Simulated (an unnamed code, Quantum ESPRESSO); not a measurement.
# 2H-MoSSe, 1 layer in an electric field, part 2 of 6

Aim: how 2H-MoSSe, 1 layer screens a field along its normal, and what the field does to its bands.

Quantum ESPRESSO 7.5; plane-wave DFT, LDA, GBRV ultrasoft pseudopotentials; geometry and cross-check by the unnamed code with PAW datasets.

So far: The starting structure; Relaxation with the unnamed code.

### 3. SCF with pw.x: no field

The zero-field run is the reference. tefield and dipfield are on already, so that all runs share k-points and boundary.

Level of this step: plane-wave DFT, LDA, GBRV ultrasoft pseudopotentials (Quantum ESPRESSO 7.5).

f0.in reads:

```
&control
  prefix = 'f0'
  outdir = './out'
  pseudo_dir = './pseudo'
  calculation = 'scf'
  tprnfor = .true.
  tefield = .true.
  dipfield = .true.
/
&system
  ibrav = 0
  nat = 3
  ntyp = 3
  ecutwfc = 40
  ecutrho = 200
  occupations = 'smearing'
  smearing = 'fd'
  degauss = 0.004
  edir = 3
  emaxpos = 0.97
  eopreg = 0.04
  eamp = 0.0
/
&electrons
  conv_thr = 1e-09
  mixing_beta = 0.4
  electron_maxstep = 120
  mixing_mode = 'plain'
/
ATOMIC_SPECIES
  Se  78.9710  se_lda_v1.uspp.F.UPF
  Mo  95.9500  mo_lda_v1.uspp.F.UPF
  S   32.0600  s_lda_v1.4.uspp.F.UPF
CELL_PARAMETERS angstrom
  3.25131472857759 0.00000000000000 -0.00000000000000
  -1.62565736428879 2.81572115064670 0.00000000000000
  -0.00000000000000 -0.00000000000000 20.39307137820000
ATOMIC_POSITIONS crystal
  Se  0.333333333333 0.666666666667 0.421149316812
  Mo  0.000000000000 -0.000000000000 0.504701046526
  S   0.333333333333 0.666666666667 0.579636293161
K_POINTS automatic
  12 12 1 0 0 0
```

Launch:

```sh
OMP_NUM_THREADS=1 mpirun -n 4 pw.x -nk 4 -in f0.in > f0.out
```

The log of the run:

```text
Program PWSCF v.7.5 starts
[citation notice left out]

     Parallel version (MPI & OpenMP), running on       4 processor cores
     Number of MPI processes:                 4
     Threads/MPI process:                     1

     MPI processes distributed on     1 nodes
[...]
Current dimensions of program PWSCF are:
     Max number of different atomic species (ntypx) = 10
     Max number of k-points (npk) =  40000
     Max angular momentum in pseudopotentials (lmaxx) =  4
     Presently no symmetry can be used with electric field

     K-points division:     npool     =       4
     Subspace diagonalization in iterative solution of the eigenvalue problem:
     a serial algorithm will be used

     G-vector sticks info
     --------------------
     sticks:   dense  smooth     PW     G-vecs:    dense   smooth      PW
     Sum         511     421    139                60107    43295    8389

     Using Slab Decomposition

     bravais-lattice index     =            0
     lattice parameter (alat)  =       6.1441  a.u.
     unit-cell volume          =    1259.8763 (a.u.)^3
     number of atoms/cell      =            3
     number of atomic types    =            3
     number of electrons       =        26.00
     number of Kohn-Sham states=           17
     kinetic-energy cutoff     =      40.0000  Ry
     charge density cutoff     =     200.0000  Ry
     scf convergence threshold =      1.0E-09
     mixing beta               =       0.4000
     number of iterations used =            8  plain     mixing
     Exchange-correlation=  SLA  PZ   NOGX NOGC
                           (   1   1   0   0   0   0   0)

     celldm(1)=   6.144094  celldm(2)=   0.000000  celldm(3)=   0.000000
     celldm(4)=   0.000000  celldm(5)=   0.000000  celldm(6)=   0.000000

     crystal axes: (cart. coord. in units of alat)
               a(1) = (   1.000000   0.000000  -0.000000 )
               a(2) = (  -0.500000   0.866025   0.000000 )
               a(3) = (  -0.000000  -0.000000   6.272254 )

     reciprocal axes: (cart. coord. in units 2 pi/alat)
               b(1) = (  1.000000  0.577350  0.000000 )
               b(2) = (  0.000000  1.154701  0.000000 )
               b(3) = (  0.000000  0.000000  0.159432 )

     PseudoPot. # 1 for Se read from file:
     ./pseudo/se_lda_v1.uspp.F.UPF
     Pseudo is Ultrasoft + core correction, Zval =  6.0
     Generated by new atomic code, or converted to UPF format
     Using radial grid of  877 points,  6 beta functions with:
                l(1) =   0
                l(2) =   0
                l(3) =   1
                l(4) =   1
                l(5) =   2
                l(6) =   2
     Q(r) pseudized with  8 coefficients,  rinner =    1.300   1.300   1.300
                                                       1.300   1.300

     PseudoPot. # 2 for Mo read from file:
     ./pseudo/mo_lda_v1.uspp.F.UPF
     Pseudo is Ultrasoft + core correction, Zval = 14.0
     Generated by new atomic code, or converted to UPF format
     Using radial grid of  889 points,  6 beta functions with:
                l(1) =   0
                l(2) =   0
                l(3) =   1
                l(4) =   1
                l(5) =   2
                l(6) =   2
     Q(r) pseudized with  6 coefficients,  rinner =    1.000   1.000   1.000
                                                       1.000   1.000

     PseudoPot. # 3 for S  read from file:
     ./pseudo/s_lda_v1.4.uspp.F.UPF
     Pseudo is Ultrasoft + core correction, Zval =  6.0
     Generated by new atomic code, or converted to UPF format
     Using radial grid of  907 points,  6 beta functions with:
                l(1) =   0
                l(2) =   0
                l(3) =   1
                l(4) =   1
                l(5) =   2
                l(6) =   2
     Q(r) pseudized with  8 coefficients,  rinner =    1.300   1.300   1.300
                                                       1.300   1.300

     atomic species   valence    mass     pseudopotential
     Se                6.00    78.97100     Se( 1.00)
     Mo               14.00    95.95000     Mo( 1.00)
     S                 6.00    32.06000     S ( 1.00)

     No symmetry found

   Cartesian axes

     site n.     atom                  positions (alat units)
         1        Se     tau(   1) = (  -0.0000000   0.5773503   2.6415554  )
         2        Mo     tau(   2) = (   0.0000000   0.0000000   3.1656131  )
         3        S      tau(   3) = (  -0.0000000   0.5773503   3.6356260  )

     number of k points=    74  Fermi-Dirac smearing, width (Ry)=  0.0040
                       cart. coord. in units 2pi/alat
        k(    1) = (   0.0000000   0.0000000   0.0000000), wk =   0.0138889
        k(    2) = (   0.0000000   0.0962250   0.0000000), wk =   0.0277778
        k(    3) = (   0.0000000   0.1924501   0.0000000), wk =   0.0277778
        k(    4) = (   0.0000000   0.2886751   0.0000000), wk =   0.0277778
        k(    5) = (   0.0000000   0.3849002   0.0000000), wk =   0.0277778
        k(    6) = (   0.0000000   0.4811252   0.0000000), wk =   0.0277778
        k(    7) = (   0.0000000  -0.5773503   0.0000000), wk =   0.0138889
        k(    8) = (   0.0833333   0.0481125   0.0000000), wk =   0.0277778
        k(    9) = (   0.0833333   0.1443376   0.0000000), wk =   0.0277778
        k(   10) = (   0.0833333   0.2405626   0.0000000), wk =   0.0277778
[...]
k(   74) = (  -0.5000000  -0.8660254   0.0000000), wk =   0.0138889

     Dense  grid:    60107 G-vectors     FFT dimensions: (  27,  27, 180)

     Smooth grid:    43295 G-vectors     FFT dimensions: (  25,  25, 160)

     Initial potential from superposition of free atoms

     starting charge      25.9991, renormalised to      26.0000

     negative rho (up, down):  3.018E-03 0.000E+00

     Adding external electric field

     Computed dipole along edir(3) :
        Dipole               -0.0000 Ry au,         -0.0001 Debye
        Dipole field         -0.0000 Ry au,

        Potential amp.        0.0000 Ry
        Total length         36.9958 bohr

     Starting wfcs are   21 randomized atomic wfcs

     Self-consistent Calculation

     iteration #  1     ecut=    40.00 Ry     beta= 0.40
     Davidson diagonalization with overlap
     ethr =  1.00E-02,  avg # of iterations =  2.0

     Threshold (ethr) on eigenvalues was too large:
     Diagonalizing with lowered threshold

     Davidson diagonalization with overlap
     ethr =  6.26E-04,  avg # of iterations =  1.8

     negative rho (up, down):  3.043E-03 0.000E+00

     Adding external electric field

     Computed dipole along edir(3) :
        Dipole               -0.4077 Ry au,         -1.0363 Debye
        Dipole field         -0.0041 Ry au,

        Potential amp.        0.3009 Ry
        Total length         36.9958 bohr

     total energy              =    -206.88839996 Ry
     estimated scf accuracy    <       0.17835861 Ry

     iteration #  2     ecut=    40.00 Ry     beta= 0.40
[...]
negative rho (up, down):  3.045E-03 0.000E+00

[...]
Dipole                0.0280 Ry au,          0.0712 Debye
[...]
total energy              =    -206.86730985 Ry
     estimated scf accuracy    <       0.79171490 Ry

     iteration #  3     ecut=    40.00 Ry     beta= 0.40
[...]
negative rho (up, down):  3.076E-03 0.000E+00

[...]
Dipole               -0.0918 Ry au,         -0.2333 Debye
[...]
total energy              =    -206.94306838 Ry
     estimated scf accuracy    <       0.05003499 Ry

     iteration #  4     ecut=    40.00 Ry     beta= 0.40
[...]
negative rho (up, down):  3.097E-03 0.000E+00

[...]
Dipole               -0.0642 Ry au,         -0.1631 Debye
[...]
total energy              =    -206.94934166 Ry
     estimated scf accuracy    <       0.01376461 Ry

     iteration #  5     ecut=    40.00 Ry     beta= 0.40
[...]
negative rho (up, down):  3.113E-03 0.000E+00

[...]
Dipole               -0.0669 Ry au,         -0.1701 Debye
[...]
total energy              =    -206.95072935 Ry
     estimated scf accuracy    <       0.00056166 Ry

     iteration #  6     ecut=    40.00 Ry     beta= 0.40
[...]
negative rho (up, down):  3.112E-03 0.000E+00

[...]
Dipole               -0.0693 Ry au,         -0.1763 Debye
[...]
total energy              =    -206.95087364 Ry
     estimated scf accuracy    <       0.00014073 Ry

     iteration #  7     ecut=    40.00 Ry     beta= 0.40
[...]
negative rho (up, down):  3.112E-03 0.000E+00

[...]
Dipole               -0.0685 Ry au,         -0.1741 Debye
[...]
total energy              =    -206.95091390 Ry
     estimated scf accuracy    <       0.00000725 Ry

     iteration #  8     ecut=    40.00 Ry     beta= 0.40
[...]
negative rho (up, down):  3.113E-03 0.000E+00

[...]
Dipole               -0.0687 Ry au,         -0.1747 Debye
[...]
total energy              =    -206.95092403 Ry
     estimated scf accuracy    <       0.00000108 Ry

     iteration #  9     ecut=    40.00 Ry     beta= 0.40
[...]
negative rho (up, down):  3.113E-03 0.000E+00

[...]
Dipole               -0.0685 Ry au,         -0.1741 Debye
[...]
total energy              =    -206.95092425 Ry
     estimated scf accuracy    <       0.00000034 Ry

     iteration # 10     ecut=    40.00 Ry     beta= 0.40
[...]
negative rho (up, down):  3.114E-03 0.000E+00

[...]
Dipole               -0.0686 Ry au,         -0.1743 Debye
[...]
total energy              =    -206.95092437 Ry
     estimated scf accuracy    <       0.00000009 Ry

     iteration # 11     ecut=    40.00 Ry     beta= 0.40
[...]
negative rho (up, down):  3.114E-03 0.000E+00

[...]
Dipole               -0.0686 Ry au,         -0.1744 Debye
[...]
total energy              =    -206.95092439 Ry
     estimated scf accuracy    <          3.5E-09 Ry

     iteration # 12     ecut=    40.00 Ry     beta= 0.40
[...]
negative rho (up, down):  3.114E-03 0.000E+00

[...]
Dipole               -0.0686 Ry au,         -0.1743 Debye
[...]
End of self-consistent calculation

          k = 0.0000 0.0000 0.0000 (  5405 PWs)   bands (ev):

   -61.7264 -35.9250 -35.7305 -35.7305 -15.2270 -13.8801  -6.4838  -3.4828
    -3.4828  -2.9213  -2.2320  -2.2320  -1.0371   1.7693   1.7693   2.0883
     2.0883

          k = 0.0000 0.0962 0.0000 (  5381 PWs)   bands (ev):

   -61.7245 -35.9209 -35.7511 -35.7352 -15.1305 -13.8317  -6.3679  -3.7461
    -3.4047  -3.1523  -2.3659  -2.1261  -1.0715   1.5687   1.7086   1.8659
     2.0177

          k = 0.0000 0.1925 0.0000 (  5369 PWs)   bands (ev):

   -61.7193 -35.9096 -35.8071 -35.7481 -14.8548 -13.6939  -6.0663  -4.3001
    -3.6883  -3.2642  -2.5956  -2.1436  -1.2725   1.0577   1.4994   1.6125
     2.3201

          k = 0.0000 0.2887 0.0000 (  5355 PWs)   bands (ev):

   -61.7121 -35.8943 -35.8828 -35.7656 -14.4440 -13.4907  -5.8058  -4.8059
    -4.3698  -3.4046  -2.4758  -2.4141  -1.6737   0.8694   1.2892   1.7434
     2.6865

          k = 0.0000 0.3849 0.0000 (  5387 PWs)   bands (ev):

   -61.7050 -35.9577 -35.8788 -35.7831 -13.9800 -13.2646  -6.0591  -5.1353
    -4.8120  -3.6973  -2.6823  -2.1345  -1.9250   1.0222   1.0805   2.1766
     2.9497

          k = 0.0000 0.4811 0.0000 (  5390 PWs)   bands (ev):

   -61.6998 -36.0118 -35.8675 -35.7958 -13.5942 -13.0770  -6.5187  -5.6046
    -4.8454  -3.9103  -2.8285  -1.8695  -1.7928   1.0228   1.2902   2.5030
     3.0899

[...]
the Fermi energy is    -0.2398 ev

!    total energy              =    -206.95092440 Ry
     estimated scf accuracy    <          7.5E-10 Ry
     smearing contrib. (-TS)   =      -0.00000001 Ry
     internal energy E=F+TS    =    -206.95092439 Ry

     The total energy is F=E-TS. E is the sum of the following terms:
     one-electron contribution =   -1088.76997083 Ry
     hartree contribution      =     544.89192431 Ry
     xc contribution           =     -56.92989630 Ry
     ewald contribution        =     393.85697151 Ry
     electric field correction =       0.00004692 Ry

     convergence has been achieved in  12 iterations

     negative rho (up, down):  3.114E-03 0.000E+00

     Forces acting on atoms (cartesian axes, Ry/au):

     atom    1 type  1   force =    -0.00000007   -0.00000011    0.02483923
     atom    2 type  2   force =     0.00000014    0.00000012   -0.00119815
     atom    3 type  3   force =    -0.00000006   -0.00000001   -0.02364108

     Total force =     0.034312     Total SCF correction =     0.000086

[...]
=------------------------------------------------------------------------------=
   JOB DONE.
=------------------------------------------------------------------------------=
[key lines of the parts left out:]
Dipole field         -0.0007 Ry au,
```

Numbers from this step:

| Item | Value |
| --- | --- |
| free energy | -2815.7108 eV |
| Fermi energy | -0.2398 eV |
| dipole along the normal | -0.03629 e·Å |
| valence top, on the run's zero | -1.037 eV |
| conduction bottom, on the run's zero | 0.5104 eV |
| gap by band count | 1.547 eV |

The run needed 12 iterations to bring the estimated error under 1e-09 Ry; the largest force on any atom, held or free, is 0.64 eV/Å.

### 4. Electrostatic potential

The vacuum level is read from the electrostatic potential (plot_num = 11), averaged over planes.

f0.pot.in reads:

```
&inputpp
  prefix = 'f0'
  outdir = './out'
  filplot = 'f0.pot.dat'
  plot_num = 11
/
```

Launch:

```sh
OMP_NUM_THREADS=1 mpirun -n 4 pp.x -in f0.pot.in > f0.pot.out
```

This step gave:

```
slope of the potential above                                          : 2.51e-5 eV/Å
upper vacuum line continued to the top atoms, over the valence top    : 6.260 eV
slope of the potential below                                          : -2.58e-5 eV/Å
lower vacuum line continued to the bottom atoms, over the valence top : 5.543 eV
vacuum level at the upper face over the valence top of the mesh       : 6.260 eV
vacuum level at the lower face over the valence top of the mesh       : 5.543 eV
```

The vacuum is flat to 0.1 meV/Å, so its level is well defined. Inside the slab the curve depends on the local part of the pseudopotentials; only the vacuum level has a meaning of its own.

(Continued in part 3 of 6.)

[Logs are printed without paths, hosts, clocks, repeated set-up lines and the standing remarks that a program may print on its own settings, such as how far it seeks lower states.]

[Hosts, paths, dates, database ids (printed as entryN), source tags and the programs' standing remarks are cut or masked in the printed files.]

[Maps of the electrostatic potential energy from the unnamed code leave out the sawtooth potential of an applied field or a dipole correction, so their vacuum need not be flat; planar profiles and work functions include it.]
